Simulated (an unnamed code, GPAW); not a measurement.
# Geometry or basis: what sets the conductance of a W chain with an N atom bridging one bond, part 2 of 4

Aim: the conductance of a W chain with an N atom bridging one bond after relaxation, and whether geometry, basis or functional moves it most.

GPAW 26.7.0 and the unnamed code; unnamed-code plane waves; relaxation of the junction with the lead ends held; PAW set soft_1 (the session's first sound run).

So far. Step 2 (Relaxation): The relaxation lowered the energy of the cell by 4.10 eV.

## Step 3: Plane waves, PBE

Plane waves give the reference curve, free of the bias of atom-centred orbitals.

This step: unnamed-code plane waves; Landauer transmission by layers, zero bias; PAW set soft_1 (unnamed code).

The input, input.yaml:

```yaml
crystal:
  lattice:
    - [9.0, 0.0, 0.0]
    - [0.0, 9.0, 0.0]
    - [0.0, 0.0, 36.2]
  atoms:
    - { symbol: W, position: [0.5, 0.5, 0.0310773481] }
    - { symbol: W, position: [0.5, 0.5, 0.0932320442] }
    - { symbol: W, position: [0.5, 0.5, 0.1553867403] }
    - { symbol: W, position: [0.5, 0.5, 0.2175414365] }
    - { symbol: W, position: [0.5, 0.5, 0.2796961326] }
    - { symbol: W, position: [0.5, 0.5, 0.3418508287] }
    - { symbol: W, position: [0.6597873182, 0.6370457032, 0.3798502979] }
    - { symbol: W, position: [0.5189345932, 0.507125629, 0.4211563185] }
    - { symbol: "N", position: [0.5595605824, 0.5448658747, 0.4703393774] }
    - { symbol: W, position: [0.6230391354, 0.4800800638, 0.5182913485] }
    - { symbol: W, position: [0.4923999881, 0.5652475762, 0.5634122766] }
    - { symbol: W, position: [0.5, 0.5, 0.6581491713] }
    - { symbol: W, position: [0.5, 0.5, 0.7203038674] }
    - { symbol: W, position: [0.5, 0.5, 0.7824585635] }
    - { symbol: W, position: [0.5, 0.5, 0.8446132597] }
    - { symbol: W, position: [0.5, 0.5, 0.9067679558] }
    - { symbol: W, position: [0.5, 0.5, 0.9689226519] }
kpoints:
  mp_grid: { grid: [1, 1, 2] }
hamiltonian:
  xc: pbe
  pseudopotentials: { kind: paw, paw: { folder: soft_1 } }
scf:
  occupations: { method: fermi_dirac, width: 0.1 }
output:
  transmission:
    leads: [[0, 1]]
    e_range: [-2, 2]
    de: 0.025
    kmesh: [1, 1]
    reduced_basis: true
  write_potential: true
  write_density: true
  volumetric_format: npy
  elf: true
```

The run is started by

```
dft run input.yaml --threads 4 --pin off --max-ram 8192MiB --backend cpu --events-out ev --progress --plain --runs-dir out
```

Numbers of over 12 decimals in the logs are rounded to 6 here.

The log of the run:

```text
[...]
Crystal: 17 atoms, lattice volume = 2932.200 Å³
Basis set: ecut = 420 eV, 57341 PW (Γ)
Bands: 138, of which v1, the nominal top of the filled ones, is band 115 counted from 1 (114 counted from 0)
Symmetry: 1 space group operations
[...]
k-points: 2
[...]
SCF iter   1: F=—  HF=-166489.951895 eV  |F-HF|=—  |Δ(HF+E_count)|=         —  Δρ=3.40e-2  dr2=1.11e2  ethr=3.10e-3  ⟨swp⟩=7.0  Hψ=1154  notcnv=0
[...]
SCF iter  13: F=-166471.934700 eV  HF=-166471.934700 eV  |F-HF|=4.97e-8  |Δ(HF+E_count)|=   8.02e-8  Δρ=1.01e-6  dr2=8.95e-8  ethr=4.37e-11  ⟨swp⟩=13.5  Hψ=993  notcnv=0
SCF 1 converged in 13 iterations: F = -166471.934700 eV  dr2 = 8.95e-8
[...]
transmission: 45 of 270 steps passed
transmission: 90 of 270 steps passed
[...]
transmission: 270 of 270 steps passed
WARN: The output density's exchange-correlation potential varies sharply where the density is thin. Do not read a vacuum level from v_tot or v_xc, or from such a field of the output density. On a cell that repeats whose density bears no net charge and no dipole along the vacuum's axis use v_es (v_loc + v_h of the components); under efield.dipole_correction with no amplitude use v_es + v_field, which holds any externa [...]
SCF converged after 13 iterations
Free energy (F): -166471.934700 eV
[...]
Internal energy: -166470.852409 eV  (E = F + TS)
E sigma→0 (E₀):  -166471.393555 eV
Entropy (-TS):   -1.082291 eV (-63.664 meV/atom)
Fermi energy:    -2.038347 eV
[...]
--- Band table (eV) ---
  k-point 0: bands = [... 111 lower, -2.2045, -2.2010, -2.1485, -2.0427, -2.0130, -1.9302, -1.8777, -1.7706, ... 19 higher]
  k-point 1: bands = [... 111 lower, -2.2030, -2.1459, -2.0443, -2.0337, -2.0183, -1.9032, -1.8449, -1.7827, ... 19 higher]
--- Transmission ---
  basis      : 717 plane waves across, 45 finite elements along
  points     : 1, standing for a mesh of 1 x 1
  filling    : by the input's occupations and mesh, since the crystals that have channels conduct as metals do. If one of these is a semiconductor, that mesh has misplaced its level
  energies   : 161 from -2.000000 to 2.000000 eV about the Fermi level, 0.025000 eV apart; the leads are filled to 0.000000 eV, and channels, transmission and decay are at 0.000000 eV
  crystal 0  : W1, at the sites [0, 1], period 2.2500 Å, over 27.00 Å; its Hamiltonian steps by up to 10.2 meV
    offset         : up to 0.0000 Å between an atom of the period and one for which it stands
    filled         : 13.6 meV under the level at which it is neutral
    channels       : 6.000000e0 a spin
    conductance    : 5.6726e14 S/m² at 300 K; may be off by some 0.4 % by where its bands' edges are placed, 0.0 % from the distance to neutral
  junction   : crystal 0 to crystal 0, 0.70 to 34.65 Å
    transmission   : 1.241688e0 a spin
    error estimate : 2.208677e-4 a spin from the reduction of the transverse basis, at the most 1.533265e-3 at 0.075000 eV
    conductance    : 1.1543e14 S/m² at 300 K (1.1559e14 on every other energy)
    error estimate : 0.1 % from the energy spacing and 4.6 % from band edges of the leads and from resonances (wavevectors taken as independent; lower de), 0.2 % from the reduction of the transverse basis, 8.2 % from the steps of its leads' Hamiltonians or their offsets (lay more layers), 2.0 % from the distance to neutral
    resistance     : 6.8801e-3 Ω µm² beyond half of each lead's own
```

Elapsed: 7.3 min, on 4 threads of Arm Neoverse V2, shared host; peak memory 4.1 GiB; 20 min of CPU time.

This step gave:

| Item | Value |
| --- | --- |
| free energy | -166471.9347 eV |
| lead level | 0 eV from the Fermi level |
| transmission at the Fermi level (one spin) | 1.242 |
| open channels of the lead at the Fermi level (one spin) | 6 |
| step of the potential along the lead | 10.2 meV |
| offset of the lead | 0 Å |
| filling of the lead less its bulk value, in size | 13.6 meV |
| conductance | 1.207 G₀ |

One spin. Table of transmission, zone mean by energy, zero at the Fermi level:

energy (eV), transmission, zone mean and a bar:
```
   -2.000       0.11 #
   -1.900       0.30 #####
   -1.800       0.14 #
   -1.700       0.10 #
   -1.600       0.14 ##
   -1.500       0.30 #####
   -1.400       0.85 #################
   -1.300       0.12 #
   -1.200       0.32 #####
   -1.125       0.85 #################
   -1.100       0.43 ########
   -1.000       0.11 #
   -0.900       0.09 #
   -0.800       0.10 #
   -0.700       0.13 #
   -0.600       0.18 ##
   -0.500       0.26 ####
   -0.400       0.42 ########
   -0.300       0.70 ##############
   -0.200       1.05 #####################
   -0.100       1.29 ##########################
   -0.025       1.48 ##############################
    0.000       1.24 #########################
    0.100       1.01 ####################
    0.200       0.78 ###############
    0.300       0.60 ###########
    0.400       0.46 ########
    0.500       0.38 #######
    0.600       0.44 ########
    0.700       0.64 ############
    0.800       0.87 #################
    0.850       0.93 ##################
    0.900       0.91 ##################
    1.000       0.76 ###############
    1.100       0.66 #############
    1.200       0.66 #############
    1.300       0.86 #################
    1.400       1.24 #########################
    1.500       1.01 ####################
    1.600       0.52 ##########
    1.700       0.29 #####
    1.800       0.23 ####
    1.900       0.41 #######
    2.000       0.07
```

One spin. Table of open channels, zone mean by energy, zero at the Fermi level:

| energy (eV) | open channels, zone mean |
| --- | --- |
| -2.000 | 4 |
| -1.800 | 4 |
| -1.600 | 4 |
| -1.400 | 4 |
| -1.200 | 4 |
| -1.000 | 4 |
| -0.800 | 4 |
| -0.600 | 6 |
| -0.400 | 6 |
| -0.200 | 6 |
| 0.000 | 6 |
| 0.200 | 6 |
| 0.400 | 6 |
| 0.600 | 6 |
| 0.800 | 6 |
| 1.000 | 6 |
| 1.200 | 6 |
| 1.400 | 6 |
| 1.600 | 6 |
| 1.800 | 6 |
| 2.000 | 2 |

Crystal 0, spin -, k parallel (0, 0); distinct values, listed up to 1.5 1/Å. The Im kz of the slowest decaying states by energy, zero at the Fermi level:

| energy (eV) | decay 1 (Å⁻¹) | decay 2 (Å⁻¹) | decay 3 (Å⁻¹) | decay 4 (Å⁻¹) |
| --- | --- | --- | --- | --- |
| -2.000 | 0.672 | 0.673 | 1.15 | 1.16 |
| -1.800 | 0.618 | 0.619 | 1.13 | 1.13 |
| -1.600 | 0.558 | 0.560 | 1.11 | 1.11 |
| -1.400 | 0.489 | 0.491 | 1.08 | 1.08 |
| -1.200 | 0.408 | 0.410 | 1.06 | 1.06 |
| -1.000 | 0.302 | 0.305 | 1.03 | 1.03 |
| -0.800 | 0.121 | 0.128 | 1.00 | 1.00 |
| -0.600 | 0.974 | 0.975 | 1.11 | 1.24 |
| -0.400 | 0.945 | 0.946 | 1.09 | 1.22 |
| -0.200 | 0.915 | 0.915 | 1.06 | 1.20 |
| 0.000 | 0.883 | 0.884 | 1.04 | 1.18 |
| 0.200 | 0.850 | 0.851 | 1.01 | 1.15 |
| 0.400 | 0.816 | 0.816 | 0.987 | 1.13 |
| 0.600 | 0.779 | 0.780 | 0.959 | 1.10 |
| 0.800 | 0.740 | 0.740 | 0.931 | 1.08 |
| 1.000 | 0.697 | 0.698 | 0.903 | 1.05 |
| 1.200 | 0.650 | 0.651 | 0.873 | 1.03 |
| 1.400 | 0.597 | 0.598 | 0.842 | 1.00 |
| 1.600 | 0.533 | 0.534 | 0.810 | 0.976 |
| 1.800 | 0.444 | 0.447 | 0.777 | 0.948 |
| 2.000 | 0.156 | 0.156 | 0.282 | 0.283 |

Crystal 0, spin -, k parallel (0, 0). The Re kz of states that move upwards by energy, zero at the Fermi level:

| energy (eV) | channel 1 (Å⁻¹) | channel 2 (Å⁻¹) | channel 3 (Å⁻¹) | channel 4 (Å⁻¹) | channel 5 (Å⁻¹) | channel 6 (Å⁻¹) |
| --- | --- | --- | --- | --- | --- | --- |
| -2.0000 | -0.909 | -0.908 | 0.268 | 0.504 | - | - |
| -1.7500 | -0.865 | -0.865 | 0.363 | 0.535 | - | - |
| -1.5000 | -0.824 | -0.824 | 0.429 | 0.572 | - | - |
| -1.2500 | -0.785 | -0.785 | 0.477 | 0.615 | - | - |
| -1.0000 | -0.747 | -0.747 | 0.512 | 0.662 | - | - |
| -0.7500 | -0.710 | -0.710 | 0.0550 | 0.0685 | 0.540 | 0.711 |
| -0.5000 | -0.674 | -0.673 | 0.320 | 0.322 | 0.564 | 0.760 |
| -0.2500 | -0.638 | -0.637 | 0.454 | 0.455 | 0.586 | 0.807 |
| 0.0000 | -0.602 | -0.601 | 0.560 | 0.561 | 0.606 | 0.853 |
| 0.2500 | -0.565 | -0.564 | 0.626 | 0.654 | 0.655 | 0.899 |
| 0.5000 | -0.527 | -0.526 | 0.645 | 0.741 | 0.742 | 0.943 |
| 0.7500 | -0.487 | -0.486 | 0.663 | 0.825 | 0.826 | 0.987 |
| 1.0000 | -0.443 | -0.442 | 0.681 | 0.909 | 0.909 | 1.03 |
| 1.2500 | -0.392 | -0.391 | 0.699 | 0.997 | 0.997 | 1.07 |
| 1.5000 | -0.328 | -0.327 | 0.717 | 1.09 | 1.09 | 1.12 |
| 1.7500 | -0.223 | -0.219 | 0.734 | 1.17 | 1.22 | 1.22 |
| 2.0000 | 0.752 | 1.22 | - | - | - | - |

The electrostatic potential energy of an electron (with the applied field's), less the Fermi level, planar mean oscillates, so the rows of the table below give means over windows of 1 Å about each position, cut where the curve ends. Its first 14 maxima inside the range that stand out by 2 % of the span (Å: eV): 2.2: 4.04, 4.5: 4.04, 6.7: 4.00, 8.9: 3.93, 11.2: 3.77, 14.5: 2.07, 16.4: 3.73, 17.6: 3.64, 19.5: 2.40, 22.2: 4.07, 25.0: 4.05, 27.3: 3.97, 29.5: 4.03, 31.7: 4.06. Its first 14 minima: 1.2: 2.49, 3.4: 2.48, 5.7: 2.46, 7.9: 2.41, 10.1: 2.30, 13.6: 1.75, 15.0: 1.88, 17.0: 3.33, 18.8: 1.95, 20.3: 1.93, 23.7: 2.24, 26.1: 2.44, 28.3: 2.44, 30.5: 2.49.

The electrostatic potential energy of an electron (with the applied field's), less the Fermi level, planar mean by z; means over each step:

z (Å), electrostatic potential energy of an electron (with the applied field's), less the Fermi level, planar mean (eV) and a bar from the least value:
```
        0       3.78 ###########################
        1       2.71 #############
        2       3.62 #########################
        3       2.93 ################
        4       3.29 #####################
        5       3.28 #####################
        6       2.91 ###############
        7       3.58 #########################
        8       2.63 ############
        9       3.65 ##########################
       10       2.54 ##########
       11       3.38 ######################
       12       2.49 ##########
       13       1.78 
       14       1.88 #
       15       1.96 ##
       16       3.04 #################
       17       3.46 #######################
       18       3.05 #################
       19       2.09 ####
       20       2.13 #####
       21       2.77 #############
       22       3.98 ##############################
       23       3.26 ####################
       24       2.55 ###########
       25       3.76 ###########################
       26       2.65 ############
       27       3.61 #########################
       28       2.84 ##############
       29       3.36 ######################
       30       3.22 ####################
       31       3.02 #################
       32       3.58 #########################
       33       2.72 #############
       34       3.74 ###########################
       35       2.69 ############
       36       3.46 #######################
```

The valence density, planar mean oscillates, so the rows of the table below give means over windows of 2.23 Å about each position, cut where the curve ends. Its first 14 maxima inside the range that stand out by 2 % of the span (Å: e/Å³): 1.2: 0.128, 3.4: 0.129, 5.7: 0.129, 7.9: 0.129, 10.1: 0.129, 12.4: 0.137, 13.7: 0.145, 15.2: 0.138, 17.0: 0.0629, 18.8: 0.135, 20.4: 0.135, 23.8: 0.129, 26.1: 0.130, 28.3: 0.128. Its first 14 minima: 2.2: 0.0326, 4.5: 0.0331, 6.7: 0.0329, 8.9: 0.0332, 11.3: 0.0340, 13.1: 0.0969, 14.5: 0.0816, 16.2: 0.0322, 17.7: 0.0338, 19.5: 0.0670, 22.0: 0.00844, 25.0: 0.0354, 27.3: 0.0326, 29.5: 0.0330.

The valence density, planar mean by z; means over each step:

| z (Å) | valence density, planar mean (e/Å³) |
| --- | --- |
| 1.11 | 0.0772 |
| 3.34 | 0.0772 |
| 5.57 | 0.0772 |
| 7.80 | 0.0773 |
| 10.03 | 0.0774 |
| 12.26 | 0.0941 |
| 14.49 | 0.120 |
| 16.72 | 0.0509 |
| 18.95 | 0.0931 |
| 21.18 | 0.0587 |
| 23.41 | 0.0689 |
| 25.64 | 0.0776 |
| 27.87 | 0.0769 |
| 30.10 | 0.0770 |
| 32.33 | 0.0770 |
| 34.56 | 0.0769 |

Valence density in the ca plane at fractional y = 0.545, with atoms of N and W within 0.2 Å of it. It is the smooth field of the valence electrons, not physical close to the nuclei.

Values in e/Å³, 13 rows by 16 columns, each cell a mean:
```
0.0 0.0 0.0 0.0 0.0 0.0 0.0 0.0 0.0 0.0 0.0 0.0 0.0 0.0 0.0 0.0
0.0 0.0 0.0 0.0 0.0 0.0 0.0 0.0 0.0 0.0 0.0 0.0 0.0 0.0 0.0 0.0
0.0 0.0 0.0 0.0 0.0 0.1 0.1 0.0 0.0 0.0 0.1 0.0 0.0 0.0 0.0 0.0
0.0 0.0 0.0 0.0 0.1 0.5 0.4 0.1 0.1 0.1 0.4 0.3 0.1 0.0 0.0 0.0
0.2 0.2 0.2 0.2 0.4 1.0 0.9 0.5 0.5 0.8 2.1 1.4 0.3 0.1 0.1 0.1
1.4 1.0 1.8 0.7 2.2 0.8 1.3 3.2 1.9 2.4 1.3 1.5 2.5 0.4 0.2 1.5
2.7 1.9 3.7 1.2 4.2 0.8 1.3 3.9 1.1 1.0 0.3 1.3 5.3 1.0 0.2 3.1
0.8 0.6 1.0 0.4 1.1 0.3 0.3 0.6 0.2 0.1 0.1 0.4 2.0 0.4 0.1 0.9
0.1 0.1 0.1 0.1 0.1 0.1 0.0 0.1 0.0 0.0 0.0 0.1 0.1 0.1 0.0 0.1
0.0 0.0 0.0 0.0 0.0 0.0 0.0 0.0 0.0 0.0 0.0 0.0 0.0 0.0 0.0 0.0
0.0 0.0 0.0 0.0 0.0 0.0 0.0 0.0 0.0 0.0 0.0 0.0 0.0 0.0 0.0 0.0
0.0 0.0 0.0 0.0 0.0 0.0 0.0 0.0 0.0 0.0 0.0 0.0 0.0 0.0 0.0 0.0
0.0 0.0 0.0 0.0 0.0 0.0 0.0 0.0 0.0 0.0 0.0 0.0 0.0 0.0 0.0 0.0
```
Columns run along c (16.0 Å, from fractional 0.22 to 0.67 of the cell), rows up along a (9.0 Å). Atoms in or near the plane, at fractional coordinates: N at (0.47, 0.56), W at (0.56, 0.49).

Electrostatic potential energy in the ca plane at fractional y = 0.545, with atoms of N and W within 0.2 Å of it. With pseudopotentials it is smooth inside the atoms' cores, unlike the true potential.

Ten even steps from '0' (-45 eV) to '9' (3 eV), each cell a mean:
```
99999999999999999999999999999999999999999999
99999999999999999999999999999999999999999999
99999999999999999999999999999999999999999999
99999999999999999999999999999999999999999999
99999999999999988999999999999999999999999999
99999999999999877899999999998888999999999999
99999999999998755789999999987667899999999999
99999999999998633588999999974225899999999999
88998888999887643577778866762003788899999988
46887446887545666652237500362013654579999864
03663002674102577620004300275445300158998620
01551000462000478610004522688776100027998400
02662001563001488730016888999986100037998510
25775224775224789864458999999997410258998742
78888777888767899988789999999998755678999876
99999999999889999999999999999999888899999998
99999999999999999999999999999999999999999999
99999999999999999999999999999999999999999999
99999999999999999999999999999999999999999999
99999999999999999999999999999999999999999999
99999999999999999999999999999999999999999999
99999999999999999999999999999999999999999999
99999999999999999999999999999999999999999999
99999999999999999999999999999999999999999999
```
Columns run along c (16.0 Å, from fractional 0.22 to 0.67 of the cell; values clipped at the 3rd and 97th percentile), rows up along a (9.0 Å). Atoms in or near the plane, at fractional coordinates: N at (0.47, 0.56), W at (0.56, 0.49).

ELF in the ca plane at fractional y = 0.545, with atoms of N and W within 0.2 Å of it. It is the smooth field of the valence electrons, not physical close to the nuclei.

Ten even steps from '0' (0.00) to '9' (0.79), each cell a mean:
```
00000000000000000000000000000000000000000000
00000000000000000000000000001111100000000000
00000000000000011111100000011222111100000000
00000000000011111222100000012222222210000000
00111000001121111233310000112222334321000001
12222111122332212235421111112222356532100111
23443222334554333346632233212332367753211122
24664223455665455457533577425764477654322222
23664222554466555565325899836875565444543222
43554443453355444556645976955775555434553234
86445786445776445467774954973455577743553478
87447877546877445367774898962355665763453587
86446887446887434258873699843564675863443488
64444665444665344224542466422453588742343356
23553233553222245322221232101333244322333323
24553224663211244332221110000123222222223322
23553334553211223322211000000122332221112223
22332223432111111221110000000012222211001122
11111112221000000111100000000001111100000011
00000000100000000000000000000000110000000000
00000000000000000000000000000000000000000000
00000000000000000000000000000000000000000000
00000000000000000000000000000000000000000000
00000000000000000000000000000000000000000000
```
Columns run along c (16.0 Å, from fractional 0.22 to 0.67 of the cell), rows up along a (9.0 Å). Atoms in or near the plane, at fractional coordinates: N at (0.47, 0.56), W at (0.56, 0.49).

The largest of the program's own error estimates on the conductance is 8.2 %. T at the Fermi level is 1.24 of 6 open channels a spin, without spin-orbit coupling, which is large for these atoms.

(Part 2 of 4 ends here.)

[Logs are printed without paths, hosts, clocks, repeated set-up lines and the standing remarks that a program may print on its own settings, such as how far it seeks lower states.]

[Hosts, paths, dates, database ids (printed as entryN), source tags and the programs' standing remarks are cut or masked in the printed files.]
